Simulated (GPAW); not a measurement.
# Calculated records

```json
{"subject": "Screening of a field by bismuthene monolayer", "lattice_ang": [[4.3333, -0.0, 0.0], [-2.1666, 3.7527, 0.0], [0.0, 0.0, 17.7296]], "atoms": [["Bi", 0.6667, 0.3333, 0.4512], ["Bi", 0.3333, 0.6667, 0.5488]], "method": "GPAW, PAW setups; slab in vacuum (and 2 further levels or steps)", "program": "GPAW 26.7.0", "settings_of_one_run": "mode pw, cutoff 400 eV, PBE, k mesh (9, 9), fermi-dirac smearing, smearing width 0.05 eV, nbands 160, dipole on, probe 5.8 Å, vac 8 Å", "cost": "10 runs, 9.8 min in all on 1 thread of Arm Neoverse V1, shared host (the runs of this entry)", "notes": "The slab is only 1.7 Å thick between its outer nuclei, so the values belong to this film more than to the surface of the bulk metal. The layer’s cell and atoms come from the relaxation; spin-orbit coupling and temperature are left out.", "results": {"work_function_both_faces": "3.88 eV", "dipole_along_the_normal": "-2.9e-4 e Å", "induced_dipole_per_field": "0.428 e Å per V/Å", "out_of_plane_polarisability_per_area_alpha_eps_0_a": "4.76 Å"}}
```

[Logs are printed without paths, hosts, clocks, repeated set-up lines and the standing remarks that a program may print on its own settings, such as how far it seeks lower states.]

[Hosts, paths, dates, database ids (printed as entryN), source tags and the programs' standing remarks are cut or masked in the printed files.]
